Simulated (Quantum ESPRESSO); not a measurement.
# Se on Al(110), longbridge start, 2x2 cell: work function, bands and core levels, part 5 of 7

Aim: how the adsorbate changes the work function, the valence spectrum and the core levels in Se on Al(110), longbridge start, 2x2 cell.

Quantum ESPRESSO 7.5; DFT, PBE, plane waves, ultrasoft GBRV pseudopotentials, scalar-relativistic.

So far, work function, upper face (eV): step 3 (the clean face: planar potential) 3.95; step 7 (21 atoms, operation self-consistent run) 4.94.

## 8. Projected DOS and spectra

projwfc.x splits the states by atom and shell, which the spectra need, since each shell has its own cross section.

Input file projwfc.in:

```
&projwfc
  prefix = 'pes'
  outdir = './tmp'
  filpdos = 'pes'
  ngauss = 0
  degauss = 0.01102
  DeltaE = 0.05
  Emin = -30.17
  Emax = 11.83
/
```

The run is started by

```
$ OMP_NUM_THREADS=1 mpirun -n 4 projwfc.x -in projwfc.in > projwfc.out
```

The log of the run:

```text
[banner, memory and clock lines left out]
Program PROJWFC v.7.5 starts

          URL

     ./tmp/pes.save/

     IMPORTANT: XC functional enforced from input :
     Exchange-correlation= PBE
                           (   1   4   3   4   0   0   0)
     Any further DFT definition will be discarded
     Please, verify this is what you really want

     negative rho (up, down):  8.967E-04 0.000E+00

     Adding external electric field

     Computed dipole along edir(3) :
        Dipole               -0.4209 Ry au,         -1.0699 Debye
        Dipole field         -0.0008 Ry au,

        Potential amp.        0.0616 Ry
        Total length         40.1168 bohr

     Gaussian broadening (read from input): ngauss,degauss=   0    0.011020

     Calling projwave ....
     one sub-group per band group will be used

     linear algebra parallelized on   4 procs

  Problem Sizes
  natomwfc =           84
  nx       =           42
  nbnd     =           60
  nkstot   =           26
  npwx     =         7435
  nkb      =          198

     Atomic states used for projection
     (read from pseudopotential files):

     state #   1: atom   1 (Se ), wfc  1 (l=0 m= 1)
     state #   2: atom   1 (Se ), wfc  2 (l=1 m= 1)
     state #   3: atom   1 (Se ), wfc  2 (l=1 m= 2)
     state #   4: atom   1 (Se ), wfc  2 (l=1 m= 3)
     state #   5: atom   2 (Al ), wfc  1 (l=0 m= 1)
     state #   6: atom   2 (Al ), wfc  2 (l=1 m= 1)
     state #   7: atom   2 (Al ), wfc  2 (l=1 m= 2)
     state #   8: atom   2 (Al ), wfc  2 (l=1 m= 3)
     state #   9: atom   3 (Al ), wfc  1 (l=0 m= 1)
     state #  10: atom   3 (Al ), wfc  2 (l=1 m= 1)
     state #  11: atom   3 (Al ), wfc  2 (l=1 m= 2)
     state #  12: atom   3 (Al ), wfc  2 (l=1 m= 3)
     state #  13: atom   4 (Al ), wfc  1 (l=0 m= 1)
     state #  14: atom   4 (Al ), wfc  2 (l=1 m= 1)
     state #  15: atom   4 (Al ), wfc  2 (l=1 m= 2)
     state #  16: atom   4 (Al ), wfc  2 (l=1 m= 3)
     state #  17: atom   5 (Al ), wfc  1 (l=0 m= 1)
     state #  18: atom   5 (Al ), wfc  2 (l=1 m= 1)
     state #  19: atom   5 (Al ), wfc  2 (l=1 m= 2)
     state #  20: atom   5 (Al ), wfc  2 (l=1 m= 3)
[...]
state #  77: atom  20 (Al ), wfc  1 (l=0 m= 1)
     state #  78: atom  20 (Al ), wfc  2 (l=1 m= 1)
     state #  79: atom  20 (Al ), wfc  2 (l=1 m= 2)
     state #  80: atom  20 (Al ), wfc  2 (l=1 m= 3)
     state #  81: atom  21 (Al ), wfc  1 (l=0 m= 1)
     state #  82: atom  21 (Al ), wfc  2 (l=1 m= 1)
     state #  83: atom  21 (Al ), wfc  2 (l=1 m= 2)
     state #  84: atom  21 (Al ), wfc  2 (l=1 m= 3)

 k =   0.0000000000  0.0000000000  0.0000000000
==== e(   1) =   -12.55661 eV ====
     psi = 0.757*[#   1]+0.036*[#   5]+0.036*[#   9]+0.032*[#   7]+0.033*[#  11]
          +0.030*[#   6]+0.030*[#  10]+0.006*[#   2]+0.005*[#  22]+0.005*[#  30]
          +0.002*[#  21]+0.002*[#  29]+0.002*[#  13]+0.002*[#  17]+0.002*[#  25]
          +0.002*[#  33]+0.002*[#  15]+0.002*[#  19]+0.001*[#  38]+0.001*[#  42]

    |psi|^2 = 0.998
==== e(   2) =   -10.67614 eV ====
     psi = 0.067*[#  45]+0.067*[#  49]+0.064*[#  37]+0.064*[#  41]+0.057*[#  21]
          +0.057*[#  29]+0.056*[#  53]+0.056*[#  61]+0.047*[#  57]+0.047*[#  65]
          +0.035*[#  25]+0.035*[#  33]+0.023*[#  77]+0.023*[#  81]+0.023*[#  69]
          +0.023*[#  73]+0.022*[#  13]+0.022*[#  17]+0.017*[#   6]+0.017*[#  10]
          +0.014*[#  14]+0.014*[#  18]+0.013*[#  78]+0.013*[#  82]+0.012*[#  70]
          +0.012*[#  74]+0.011*[#   5]+0.011*[#   9]+0.010*[#  22]+0.010*[#  30]
          +0.008*[#  54]+0.008*[#  62]+0.008*[#  26]+0.008*[#  34]+0.007*[#   1]
          +0.005*[#  58]+0.005*[#  66]
    |psi|^2 = 0.994
==== e(   3) =    -8.90550 eV ====
     psi = 0.070*[#  46]+0.070*[#  50]+0.063*[#  38]+0.063*[#  42]+0.047*[#  21]
          +0.047*[#  29]+0.040*[#  57]+0.040*[#  65]+0.036*[#  73]+0.036*[#  69]
          +0.036*[#  81]+0.036*[#  13]+0.036*[#  77]+0.035*[#  17]+0.023*[#   5]
          +0.023*[#  54]+0.023*[#  62]+0.023*[#   9]+0.019*[#  53]+0.019*[#  61]
          +0.017*[#  25]+0.017*[#  33]+0.016*[#   1]+0.015*[#  22]+0.015*[#  30]
          +0.014*[#   6]+0.014*[#  10]+0.013*[#  58]+0.013*[#  66]+0.011*[#  26]
          +0.011*[#  34]+0.005*[#  14]+0.005*[#  18]+0.005*[#  70]+0.005*[#  74]
          +0.004*[#  78]+0.004*[#  82]+0.004*[#   2]+0.004*[#  47]+0.004*[#  51]
          +0.003*[#  39]+0.003*[#  43]
    |psi|^2 = 0.994
==== e(   4) =    -8.50281 eV ====
     psi = 0.078*[#  55]+0.078*[#  63]+0.076*[#  59]+0.076*[#  67]+0.075*[#  23]
[...]
|psi|^2 = 0.995
==== e(   5) =    -8.33953 eV ====
     psi = 0.100*[#  39]+0.100*[#  43]+0.099*[#  47]+0.099*[#  51]+0.065*[#  25]
[...]
+0.003*[#  46]+0.003*[#  50]+0.002*[#  38]+0.002*[#  42]
    |psi|^2 = 0.994
==== e(   6) =    -7.00051 eV ====
     psi = 0.057*[#  17]+0.057*[#  13]+0.053*[#  23]+0.053*[#  31]+0.050*[#  27]
[...]
+0.002*[#  82]
    |psi|^2 = 0.996
==== e(   7) =    -6.52877 eV ====
     psi = 0.055*[#  22]+0.055*[#  30]+0.045*[#  57]+0.045*[#  65]+0.042*[#  58]
[...]
|psi|^2 = 0.989
==== e(   8) =    -6.33407 eV ====
     psi = 0.054*[#  17]+0.054*[#  77]+0.054*[#  13]+0.054*[#  81]+0.051*[#  37]
[...]
|psi|^2 = 0.993
==== e(   9) =    -6.24932 eV ====
     psi = 0.059*[#  24]+0.059*[#  32]+0.057*[#  56]+0.057*[#  64]+0.048*[#  45]
[...]
+0.002*[#  70]+0.002*[#  74]+0.002*[#   1]
    |psi|^2 = 0.991
==== e(  10) =    -6.18971 eV ====
     psi = 0.118*[#  48]+0.118*[#  52]+0.117*[#  40]+0.117*[#  44]+0.050*[#  21]
[...]
+0.005*[#  34]+0.003*[#  58]+0.003*[#  66]
    |psi|^2 = 0.993
==== e(  11) =    -4.95353 eV ====
     psi = 0.121*[#   3]+0.121*[#   9]+0.120*[#   5]+0.067*[#  69]+0.067*[#  73]
[...]
|psi|^2 = 0.988
==== e(  12) =    -4.84895 eV ====
     psi = 0.086*[#  24]+0.086*[#  32]+0.080*[#  60]+0.080*[#  68]+0.044*[#  73]
[...]
+0.001*[#  34]+0.001*[#  79]+0.001*[#  83]
    |psi|^2 = 0.995
==== e(  13) =    -4.33327 eV ====
     psi = 0.080*[#  16]+0.078*[#  20]+0.073*[#   8]+0.072*[#  12]+0.068*[#  21]
[...]
|psi|^2 = 0.974
==== e(  14) =    -4.19322 eV ====
     psi = 0.120*[#  48]+0.120*[#  52]+0.118*[#  40]+0.118*[#  44]+0.049*[#  55]
[...]
|psi|^2 = 0.996
==== e(  15) =    -4.13140 eV ====
     psi = 0.118*[#  28]+0.118*[#  36]+0.101*[#  56]+0.101*[#  64]+0.071*[#  60]
[...]
|psi|^2 = 0.996
==== e(  16) =    -4.04179 eV ====
[...]
+0.001*[#  28]+0.001*[#  36]
[...]
+0.001*[#  51]+0.001*[#  59]+0.001*[#  67]
[...]
+0.001*[#  74]+0.001*[#  79]
[...]
+0.001*[#  26]+0.001*[#  34]
[...]
+0.069*[#  40]+0.069*[#  44]+0.002*[#  27]+0.002*[#  35]
[...]
+0.001*[#  46]+0.001*[#  50]
[...]
+0.001*[#  36]+0.001*[#  56]+0.001*[#  64]
[...]
+0.001*[#   6]
[...]
+0.002*[#  41]+0.002*[#  60]+0.002*[#  68]
[...]
+0.009*[#  53]+0.009*[#  61]+0.004*[#  20]+0.004*[#  16]
[...]
+0.002*[#  60]+0.002*[#  68]+0.001*[#   2]
[...]
+0.001*[#  68]
[...]
+0.001*[#   5]+0.001*[#  15]
[...]
+0.002*[#  82]
[...]
+0.110*[#  31]+0.107*[#  27]+0.107*[#  35]
[...]
+0.001*[#  23]+0.001*[#  31]
[...]
+0.001*[#   2]
[...]
+0.019*[#  20]
[...]
+0.001*[#   2]+0.001*[#  54]+0.001*[#  62]
[...]
+0.001*[#  78]+0.001*[#  82]
[...]
+0.001*[#  74]
[...]
+0.002*[#  22]+0.002*[#  28]+0.002*[#  30]+0.002*[#  36]
[...]
+0.002*[#  84]
[...]
+0.004*[#  20]+0.004*[#  16]
[...]
+0.001*[#  83]+0.001*[#   5]
[...]
+0.001*[#  65]
[...]
+0.001*[#  26]+0.001*[#  34]+0.001*[#  39]+0.001*[#  43]
[...]
+0.001*[#  37]+0.001*[#  41]+0.001*[#  59]+0.001*[#  67]
[...]
+0.005*[#  48]+0.005*[#  52]+0.002*[#  40]+0.002*[#  44]
[...]
+0.001*[#  49]
[...]
k =   0.0000000000  0.1767766407  0.0000000000
[...]
+0.001*[#  24]+0.001*[#  32]+0.001*[#  38]+0.001*[#  42]
[...]
+0.002*[#  36]+0.001*[#  56]+0.001*[#  64]
[...]
+0.003*[#  48]+0.003*[#  52]+0.002*[#   3]
[...]
+0.002*[#   2]+0.002*[#  58]+0.002*[#  66]
[...]
+0.002*[#  78]+0.002*[#  82]+0.002*[#   6]+0.002*[#  10]
[...]
+0.001*[#  56]+0.001*[#  64]+0.001*[#  14]+0.001*[#  18]
[...]
+0.002*[#  75]
[...]
+0.001*[#  10]
[...]
+0.002*[#  78]+0.002*[#  82]+0.001*[#   1]
[...]
+0.001*[#  35]
[...]
+0.002*[#  41]+0.002*[#  12]+0.002*[#  16]+0.002*[#  20]
[...]
+0.002*[#   6]+0.002*[#  10]+0.002*[#  40]+0.002*[#  44]
[...]
+0.001*[#  77]
[...]
+0.001*[#   5]+0.001*[#   9]+0.001*[#  39]+0.001*[#  43]
[...]
+0.003*[#   2]+0.002*[#  58]+0.002*[#  66]
[...]
+0.001*[#  16]+0.001*[#  46]+0.001*[#   4]+0.001*[#  50]
[...]
+0.002*[#  75]+0.001*[#  45]+0.001*[#  49]
[...]
+0.001*[#  51]+0.001*[#  47]+0.001*[#  59]+0.001*[#  67]
[...]
+0.001*[#  14]+0.001*[#  16]+0.001*[#  18]+0.001*[#  20]
[...]
+0.001*[#  78]+0.001*[#  82]+0.001*[#  80]+0.001*[#  84]
[...]
+0.001*[#  59]+0.001*[#  67]+0.001*[#  35]+0.001*[#  63]
[...]
+0.001*[#  47]+0.001*[#  51]+0.001*[#  38]+0.001*[#  42]
[...]
+0.001*[#  72]+0.002*[#  76]+0.001*[#  47]+0.001*[#  51]
[...]
+0.001*[#  61]+0.001*[#  56]+0.001*[#  64]
[...]
+0.001*[#  13]+0.001*[#  17]+0.001*[#  46]+0.001*[#  50]
[...]
+0.002*[#  51]+0.002*[#  39]+0.002*[#  43]
[...]
+0.002*[#  46]+0.001*[#  14]+0.001*[#  18]
[...]
+0.001*[#  11]+0.001*[#  19]+0.001*[#  72]+0.001*[#  76]
[...]
k =   0.0000000000  0.3535532814  0.0000000000
[...]
+0.004*[#  16]+0.004*[#  20]
[...]
+0.003*[#  51]+0.003*[#  39]+0.003*[#  43]
[...]
+0.002*[#   3]
[...]
+0.018*[#  57]+0.018*[#  65]+0
[... cut ...]
6]+0.005*[#  50]+0.005*[#  15]+0.005*[#  19]+0.005*[#  59]
[...]
+0.002*[#  49]+0.001*[#  45]
[...]
+0.001*[#  77]+0.001*[#  81]
[...]
+0.001*[#  84]
[...]
+0.001*[#  53]+0.001*[#  61]
[...]
+0.001*[#  19]+0.001*[#  40]+0.001*[#  44]
[...]
k =  -0.5000000000  0.5303299221  0.0000000000
[...]
+0.002*[#  35]
[...]
+0.002*[#  11]
[...]
+0.001*[#  11]+0.001*[#   2]
[...]
+0.001*[#   7]+0.001*[#  11]
[...]
+0.004*[#   7]+0.004*[#  11]+0.004*[#  14]+0.004*[#  18]
[...]
+0.001*[#  48]+0.001*[#  52]
[...]
+0.004*[#  83]+0.003*[#  78]+0.003*[#  82]
[...]
+0.002*[#  61]
    |psi|^2 = 0.994
==== e(  11) =    -5.35967 eV ====
     psi = 0.071*[#   9]+0.070*[#   5]+0.063*[#  58]+0.063*[#  66]+0.056*[#  26]
[...]
+0.001*[#  49]
    |psi|^2 = 0.994
==== e(  12) =    -4.96406 eV ====
     psi = 0.052*[#  49]+0.050*[#  45]+0.048*[#  55]+0.048*[#  63]+0.047*[#  23]
[...]
+0.001*[#  12]
    |psi|^2 = 0.991
==== e(  13) =    -4.94724 eV ====
     psi = 0.060*[#  59]+0.060*[#  67]+0.056*[#  27]+0.056*[#  35]+0.051*[#  37]
[...]
+0.001*[#  77]
    |psi|^2 = 0.991
==== e(  14) =    -4.48927 eV ====
     psi = 0.069*[#  22]+0.069*[#  30]+0.061*[#  54]+0.061*[#  62]+0.042*[#  77]
[...]
+0.001*[#  32]+0.001*[#  56]+0.001*[#  64]
    |psi|^2 = 0.991
==== e(  15) =    -4.34602 eV ====
     psi = 0.110*[#   3]+0.064*[#  81]+0.063*[#  77]+0.058*[#   9]+0.058*[#   5]
[...]
+0.001*[#  48]+0.001*[#  52]+0.001*[#  78]+0.001*[#  82]
    |psi|^2 = 0.992
==== e(  16) =    -3.93629 eV ====
     psi = 0.058*[#  55]+0.058*[#  63]+0.052*[#  23]+0.052*[#  31]+0.045*[#  39]
[...]
+0.001*[#  80]+0.001*[#  84]
    |psi|^2 = 0.991
==== e(  17) =    -3.87910 eV ====
     psi = 0.057*[#  59]+0.057*[#  67]+0.054*[#  27]+0.054*[#  35]+0.040*[#  45]
[...]
+0.034*[#  47]+0.034*[#  39]+0.031*[#  37]+0.031*[#  41]+0.029*[#  56]
          +0.029*[#  64]+0.029*[#  40]+0.028*[#  44]+0.026*[#  48]+0.026*[#  52]
          +0.020*[#   2]+0.019*[#  21]+0.019*[#  29]+0.016*[#  19]+0.016*[#  15]
          +0.015*[#  24]+0.015*[#  32]+0.014*[#  75]+0.013*[#   7]+0.013*[#  11]
          +0.013*[#  71]+0.012*[#  83]+0.012*[#  79]+0.005*[#  14]+0.005*[#  18]
          +0.004*[#   4]+0.004*[#   1]+0.003*[#  78]+0.003*[#  82]+0.001*[#   8]
          +0.001*[#  12]+0.001*[#  16]+0.001*[#  20]+0.001*[#  54]+0.001*[#  62]
          +0.001*[#  69]+0.001*[#   6]+0.001*[#  73]+0.001*[#  10]+0.001*[#  22]
          +0.001*[#  30]+0.001*[#  70]+0.001*[#  74]
    |psi|^2 = 0.990
==== e(  18) =    -3.65566 eV ====
     psi = 0.071*[#   3]+0.065*[#  73]+0.065*[#  69]+0.058*[#  25]+0.058*[#  33]
          +0.032*[#  84]+0.032*[#  80]+0.030*[#  17]+0.030*[#  13]+0.029*[#
```

Elapsed: 6.8 s, on 4 MPI ranks of Arm Neoverse V1, shared host.

Numbers from this step:

- share of occupied states in no projected shell: 0.015 of the occupied states in the window
- DOS at the Fermi level: 9.197 states/eV/cell

The DOS has structure finer than the step of the table below, so its rows give means over 1 eV, whole bins alone (the curve runs from -12.8 to 3.99 eV). Peaks (eV: height): total -1.2: 11.2, 1.0: 12.6, 2.5: 12.2, 3.3: 14.2; Al 3p -2.2: 7.35, 1.0: 8.50, 2.5: 8.19, 3.3: 8.95; Al 3s -4.9: 3.06, 0.2: 2.95, 1.1: 3.08, 1.6: 3.03; Se 4p -3.1: 1.28, -1.2: 2.13; Se 4s -12.4: 5.29.

The DOS by E, zero at the Fermi level; means over each step; values in states/eV/cell:

| E (eV) | total | Al 3p | Al 3s | Se 4p | Se 4s |
| --- | --- | --- | --- | --- | --- |
| -12 | 1.68 | 0.275 | 0.119 | 0.00976 | 1.28 |
| -11 | 0.105 | 0.0246 | 0.0793 | 6.4e-5 | 7.4e-4 |
| -10 | 1.86 | 0.768 | 1.07 | 0.00119 | 0.00979 |
| -9 | 2.50 | 1.40 | 1.06 | 0.00340 | 0.0115 |
| -8 | 4.03 | 2.38 | 1.60 | 0.0125 | 0.0243 |
| -7 | 4.08 | 2.56 | 1.46 | 0.0223 | 0.0161 |
| -6 | 5.64 | 3.37 | 2.10 | 0.0901 | 0.0494 |
| -5 | 6.67 | 3.71 | 2.64 | 0.233 | 0.0322 |
| -4 | 6.46 | 3.74 | 2.17 | 0.444 | 0.0311 |
| -3 | 9.05 | 5.60 | 2.29 | 0.971 | 0.0458 |
| -2 | 9.08 | 6.09 | 1.83 | 0.975 | 0.0101 |
| -1 | 9.93 | 5.91 | 2.31 | 1.42 | 0.00392 |
| 0 | 9.00 | 5.55 | 2.60 | 0.437 | 0.00613 |
| 1 | 10.4 | 6.85 | 2.74 | 0.228 | 0.0116 |
| 2 | 11.4 | 7.60 | 2.54 | 0.250 | 0.0212 |
| 3 | 11.3 | 7.40 | 2.25 | 0.141 | 0.0231 |

Sums over each group's atoms; a table of it gives point samples, which can step over narrow peaks. DOS of the group against E, zero at the Fermi level; 7 of 10 lines; values in states/eV:

| E (eV) | other layers: Al 3p | other layers: Al 3s | layer 2: Al 3p | layer 3: Al 3p | layer 1: Al 3p | adsorbate: Se 4p | layer 1: Al 3s |
| --- | --- | --- | --- | --- | --- | --- | --- |
| -12 | 1.4e-4 | 7.8e-5 | 0.00397 | 7.2e-4 | 0.0384 | 0.00153 | 0.0172 |
| -11 | 6.9e-6 | 2.5e-5 | 3.2e-6 | 0 | 5.2e-6 | 0 | 5.4e-6 |
| -10 | 0.317 | 0.374 | 0.179 | 0.193 | 0.131 | 0.00125 | 0.0823 |
| -9 | 0.407 | 0.282 | 0.254 | 0.321 | 0.113 | 0.00189 | 0.0606 |
| -8 | 0.829 | 0.691 | 0.502 | 0.857 | 0.289 | 0.0122 | 0.271 |
| -7 | 1.01 | 0.681 | 0.668 | 0.849 | 0.340 | 0.0232 | 0.304 |
| -6 | 1.54 | 1.03 | 1.11 | 0.720 | 0.417 | 0.108 | 0.628 |
| -5 | 1.57 | 1.07 | 0.942 | 0.825 | 0.596 | 0.246 | 0.766 |
| -4 | 1.51 | 0.861 | 0.834 | 0.843 | 0.638 | 0.365 | 0.494 |
| -3 | 2.27 | 1.22 | 1.20 | 1.05 | 1.37 | 1.09 | 0.436 |
| -2 | 2.57 | 0.774 | 1.21 | 1.09 | 1.24 | 1.01 | 0.320 |
| -1 | 2.32 | 1.08 | 0.969 | 1.15 | 1.14 | 1.67 | 0.555 |
| 0 | 2.50 | 1.15 | 1.08 | 1.13 | 1.10 | 0.378 | 0.469 |
| 1 | 3.62 | 1.27 | 1.51 | 1.29 | 1.77 | 0.278 | 0.653 |
| 2 | 3.34 | 0.713 | 1.26 | 1.22 | 1.53 | 0.246 | 0.512 |
| 3 | 2.97 | 0.676 | 1.44 | 1.17 | 1.30 | 0.133 | 0.350 |

This run's widths, added to any smearing of the DOS itself: Gaussian 0.15 eV, Lorentzian 0.1 eV plus 0.08 an eV of depth. The intensity by binding energy, zero at the Fermi level; values in % of the maximum within 13 eV:

| binding energy (eV) | 21.2 eV | 40.8 eV | 100 eV | 1486.7 eV | 8047.8 eV |
| --- | --- | --- | --- | --- | --- |
| -1.0 | 1.58 | 2.24 | 2.50 | 2.13 | 1.98 |
| -0.5 | 2.85 | 4.04 | 4.50 | 3.78 | 3.40 |
| 0.0 | 22.2 | 37.6 | 43.3 | 33.4 | 29.1 |
| 0.5 | 49.8 | 74.9 | 83.9 | 65.5 | 56.2 |
| 1.0 | 90.4 | 93.9 | 95.2 | 94.2 | 81.1 |
| 1.5 | 76.1 | 84.4 | 87.2 | 79.1 | 67.0 |
| 2.0 | 61.1 | 77.6 | 83.9 | 68.9 | 58.5 |
| 2.5 | 56.7 | 74.8 | 81.5 | 65.4 | 56.2 |
| 3.0 | 60.2 | 78.2 | 85.2 | 73.7 | 66.3 |
| 3.5 | 47.6 | 65.4 | 72.3 | 63.7 | 58.6 |
| 4.0 | 31.4 | 52.9 | 61.0 | 50.4 | 46.5 |
| 4.5 | 25.0 | 49.3 | 58.3 | 47.3 | 44.2 |
| 5.0 | 22.0 | 49.1 | 59.1 | 47.2 | 44.9 |
| 5.5 | 17.3 | 43.6 | 53.6 | 41.5 | 40.3 |
| 6.0 | 14.1 | 39.2 | 49.2 | 37.1 | 36.7 |
| 6.5 | 10.1 | 30.9 | 39.1 | 28.3 | 27.5 |
| 7.0 | 8.58 | 28.4 | 36.3 | 25.9 | 25.1 |
| 7.5 | 7.62 | 26.3 | 33.8 | 24.6 | 24.2 |
| 8.0 | 7.01 | 24.9 | 32.2 | 24.0 | 24.1 |
| 8.5 | 5.97 | 21.6 | 28.0 | 21.6 | 22.3 |
| 9.0 | 4.49 | 16.4 | 21.4 | 17.1 | 18.1 |
| 9.5 | 3.66 | 13.5 | 18.0 | 15.2 | 16.9 |
| 10.0 | 3.09 | 11.7 | 15.8 | 14.6 | 17.5 |
| 10.5 | 2.11 | 8.47 | 12.0 | 12.3 | 16.9 |
| 11.0 | 1.10 | 5.62 | 9.13 | 10.7 | 18.4 |
| 11.5 | - | 6.24 | 12.0 | 15.9 | 32.0 |
| 12.0 | - | 11.3 | 24.0 | 33.9 | 72.1 |
| 12.5 | - | 14.3 | 31.1 | 44.4 | 95.6 |

Maxima picked by a test of local sharpness, so broad peaks and shoulders can be missing; peaks within 0.45 eV of a curve's cut are left out. Valence peaks, by row:

| photon energy (eV) | binding energy (eV) | height (% of the maximum within 13 eV) | main shell | its share (%) |
| --- | --- | --- | --- | --- |
| 21.2 | 3.087 | 60.92 | Se 4p | 79.14 |
| 21.2 | 1.187 | 100 | Se 4p | 86.82 |
| 40.8 | 4.787 | 50.55 | Al 3p | 44.63 |
| 40.8 | 3.087 | 79.12 | Al 3p | 45.21 |
| 40.8 | 2.237 | 79.1 | Al 3p | 51.29 |
| 40.8 | 1.187 | 100 | Se 4p | 44.46 |
| 100 | 4.837 | 60.43 | Al 3p | 48.28 |
| 100 | 3.087 | 86.31 | Al 3p | 53 |
| 100 | 2.237 | 86.33 | Al 3p | 60.22 |
| 100 | 1.187 | 100 | Al 3p | 47.4 |
| 100 | 0.487 | 84.15 | Al 3p | 56.98 |
| 1487 | 4.787 | 48.75 | Al 3s | 65.05 |
| 1487 | 3.087 | 75.2 | Se 4p | 44.2 |
| 1487 | 1.937 | 69.15 | Se 4p | 49.38 |
| 1487 | 1.187 | 100 | Se 4p | 59.85 |
| 1487 | 0.387 | 66.02 | Al 3s | 46.07 |
| 8048 | 10.14 | 17.58 | Al 3s | 59.49 |
| 8048 | 4.787 | 45.98 | Al 3s | 71.66 |
| 8048 | 3.137 | 68.31 | Al 3s | 46.21 |
| 8048 | 1.937 | 58.77 | Se 4p | 49.8 |
| 8048 | 1.137 | 85.59 | Se 4p | 59.35 |
| 8048 | 0.387 | 57 | Al 3s | 55.74 |

(Continued in part 6 of 7.)

[Logs are printed without paths, hosts, clocks, repeated set-up lines and the standing remarks that a program may print on its own settings, such as how far it seeks lower states.]

[Hosts, paths, dates, database ids (printed as entryN), source tags and the programs' standing remarks are cut or masked in the printed files.]

[Maps of the electrostatic potential energy from the unnamed code leave out the sawtooth potential of an applied field or a dipole correction, so their vacuum need not be flat; work functions include it.]
